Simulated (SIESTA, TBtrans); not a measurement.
# 21 atomic layers of ZnSe(001), Se-terminated, between Ag(100) leads (relaxed at zero bias, lead layers held): electron transport, part 3 of 3

Which level of theory is enough for the transmission of 21 atomic layers of ZnSe(001), Se-terminated, between Ag(100) leads (relaxed at zero bias, lead layers held)? The current runs along the third cell vector; the first and last atoms are layers of the leads.

SIESTA 5.4.2 and TBtrans 5.4.2; PBE, numerical atomic orbitals (DZP), PseudoDojo norm-conserving files converted to PSML; other levels are named step by step (the session's first sound run).

So far, conductance (G₀): step 5 (T(E) at 0 V, case PBE, DZP, periodic) 4.7e-4. Also open channels of the lead: step 5 1.83.

## (7) T(E) at 0 V, case basis SZP

This step: PBE, numerical atomic orbitals (SZP), PseudoDojo norm-conserving files converted to PSML; Hamiltonian of the periodic cell between leads' self-energies (TBtrans 5.4.2).

File TBT.fdf:

```
TS.Voltage 0 eV
TBT.HS DEV.TSHS
%block TBT.k
  8 0 0 0.0
  0 8 0 0.0
  0 0 1 0.0
%endblock TBT.k
%block TBT.Contour.line
  from -1.02 eV to 1.02 eV
  delta 0.04 eV
  method mid-rule
%endblock TBT.Contour.line
TBT.T.Bulk true
TBT.DOS.Gf true
TBT.T.Eig 3
TBT.Elecs.Eta 0.0001 eV
%include DEV.fdf
```

On the command line:

```sh
$ OMP_NUM_THREADS=1 mpirun -n 4 tbtrans TBT.fdf > szp.tbt0.out
```

Output:

```text
[set-up: chosen lines alone; mixer, timer, moment and ruler lines and repeats of a warning are left out throughout]
                           *  WELCOME TO TBtrans  *
reinit: Reading from file TBT.fdf
reinit: System Label: DEV
tbt: Number of transport k-points = 34
tbt: Electronic temperature (reference)             =  300.0000 K
tbt: No applied bias
tbt:           >> Electrodes <<
tbt: >> Left
tbt:   Chemical shift                               =    0.000000 eV
tbt:   Electronic temperature                       =  300.000000 K
[...]
tbt:   Electronic temperature                       =  300.000000 K
tbt:   Electrode self-energy imaginary Eta          =  0.1000E-03 eV
ts:              >> TBtrans contour <<
 Left principal cell is perfect!
 Right principal cell is perfect!
Region (31): [A]-device
  [ 9 -- 39 ]
  [ 1 -- 8 ]
  [ 9 -- 14 ]
  [ 40 -- 47 ]
  [ 33 -- 39 ]
Region (7): [TRI] device region
tbt: [memory] sum of electrode and sparse: 8.477 MB
tbt: Estimated file size of DEV.TBT.nc: 4.162 MB
[...]
Currents (ensure entire Fermi function window):
Left -> Right, V [V] / I [A]:  0.00000     V /  0.00000     A
Left -> Right, V [V] / P [W]:  0.00000     V /  0.00000     W
```

Elapsed: 61 s, on 4 MPI ranks of Arm Neoverse V1, shared host; peak memory 0.2 GiB.

This step gave:

```
transmission at the Fermi level : 2.32e-7
conductance                     : 2.36e-7 G₀
conductance per area            : 1.06e8 S/m²
thermopower                     : 18.78 μV/K
```

One spin. Table of transmission by energy, zero at the Fermi level:

| energy (eV) | transmission |
| --- | --- |
| -1.000 | 0.00163 |
| -0.920 | 1.9e-4 |
| -0.880 | 1.0e-4 |
| -0.800 | 3.7e-5 |
| -0.720 | 1.6e-5 |
| -0.640 | 7.3e-6 |
| -0.600 | 5.2e-6 |
| -0.520 | 2.8e-6 |
| -0.440 | 1.6e-6 |
| -0.360 | 9.9e-7 |
| -0.320 | 7.9e-7 |
| -0.240 | 5.4e-7 |
| -0.160 | 3.8e-7 |
| -0.120 | 3.3e-7 |
| -0.040 | 2.6e-7 |
| 0.000 | 2.3e-7 |
| 0.040 | 2.1e-7 |
| 0.120 | 1.8e-7 |
| 0.160 | 1.7e-7 |
| 0.240 | 1.6e-7 |
| 0.320 | 1.6e-7 |
| 0.360 | 1.6e-7 |
| 0.440 | 1.6e-7 |
| 0.520 | 1.7e-7 |
| 0.600 | 1.9e-7 |
| 0.640 | 2.1e-7 |
| 0.720 | 2.4e-7 |
| 0.800 | 3.0e-7 |
| 0.880 | 3.7e-7 |
| 0.920 | 4.3e-7 |
| 1.000 | 5.7e-7 |

The conductance is 2.4e-7 G0, 5.0e-4 times that of the case PBE, DZP, periodic. The largest eigenchannels at the Fermi level pass 1.7e-7 and 5.8e-8 (means over the transverse mesh). The thermopower is positive, since T(E) falls through the Fermi level. A single transverse k-point gives 44 % of T at the Fermi level, so the value hangs on the mesh. Per area that is a resistance of 9426 Ω µm².

## (8) The ladder of levels

This step: transmission of one junction over levels of basis, functional and code, with cost (SIESTA post-processed).

The levels are set side by side. They share one geometry, unless a row names other leads, so they differ by the settings that each row names.

Times from shared hosts. Ladder, by row:

| level | program | T at E_F, sum over listed spins | conductance (G0) | r.m.s. of T(E) from the first row | core-minutes, all zero-bias steps |
| --- | --- | --- | --- | --- | --- |
| PBE, DZP, periodic | TBtrans | 4.49e-4 | 4.69e-4 | 0 | 74.78 |
| basis SZP | TBtrans | 2.32e-7 | 2.36e-7 | 0.006959 | 32.85 |

1e-10 stands for smaller values and for energies where a level's lead has no channel. Table of transmission by energy, zero at the Fermi level:

| energy (eV) | PBE, DZP, periodic | basis SZP |
| --- | --- | --- |
| -1.000 | 0.00637 | 0.00163 |
| -0.920 | 0.00207 | 1.9e-4 |
| -0.880 | 0.00151 | 1.0e-4 |
| -0.800 | 8.8e-4 | 3.7e-5 |
| -0.720 | 5.7e-4 | 1.6e-5 |
| -0.640 | 4.1e-4 | 7.3e-6 |
| -0.600 | 3.5e-4 | 5.2e-6 |
| -0.520 | 2.9e-4 | 2.8e-6 |
| -0.440 | 2.5e-4 | 1.6e-6 |
| -0.360 | 2.3e-4 | 9.9e-7 |
| -0.320 | 2.3e-4 | 7.9e-7 |
| -0.240 | 2.4e-4 | 5.4e-7 |
| -0.160 | 2.8e-4 | 3.8e-7 |
| -0.120 | 3.0e-4 | 3.3e-7 |
| -0.040 | 3.8e-4 | 2.6e-7 |
| 0.000 | 4.5e-4 | 2.3e-7 |
| 0.040 | 5.4e-4 | 2.1e-7 |
| 0.120 | 8.5e-4 | 1.8e-7 |
| 0.160 | 0.00112 | 1.7e-7 |
| 0.240 | 0.00220 | 1.6e-7 |
| 0.320 | 0.00517 | 1.6e-7 |
| 0.360 | 0.00823 | 1.6e-7 |
| 0.440 | 0.0154 | 1.6e-7 |
| 0.520 | 0.0127 | 1.7e-7 |
| 0.600 | 0.00887 | 1.9e-7 |
| 0.640 | 0.00795 | 2.1e-7 |
| 0.720 | 0.00749 | 2.4e-7 |
| 0.800 | 0.00854 | 3.0e-7 |
| 0.880 | 0.0113 | 3.7e-7 |
| 0.920 | 0.0133 | 4.3e-7 |
| 1.000 | 0.0194 | 5.7e-7 |

## (9) Results

```json
{
  "conductance, PBE, DZP, periodic": "4.7e-4 G₀",
  "conductance, basis SZP": "2.4e-7 G₀",
  "largest force component left on a free atom in the relaxation shown, at its settings": "0.0938 eV/Å"
}
```

What this shows: The conductance is 4.7e-4 G0 by PBE, DZP, periodic and spans 2.4e-7 (basis SZP) to 4.7e-4 G0 (PBE, DZP, periodic) over the 2 levels of the ladder counted here; side tests aren't counted. So the choice decides the result. In the case PBE, DZP, periodic the junction passes 0.026 % of what the lead's channels allow, which is tunnelling. Among rungs that give a conductance the cost spans 33 to 75 core-minutes on shared hosts, where costs within about 30 % count as alike and the number of cycles enters too; no other level comes within 10 % of the conductance by PBE, DZP, periodic. The transverse mesh and the energy step were not refined, so the conductance is not shown to be converged. The barrier is strained to the lead's lattice, with one termination and registry; semilocal functionals give it too small a gap. Of the session's 8 records, 1 is not shown: repeated electrode runs and relaxations, cycles of the same form as earlier ones, some side tests of settings, or summaries that rest on unsound runs.

[Logs are printed without paths, hosts, clocks, repeated set-up lines and the standing remarks that a program may print on its own settings, such as how far it seeks lower states.]

[Hosts, paths, dates, database ids (printed as entryN), source tags and the programs' standing remarks are cut or masked in the printed files.]

[The hand estimate by Mott's formula is printed only where it lies within 25 % of the full integral.]
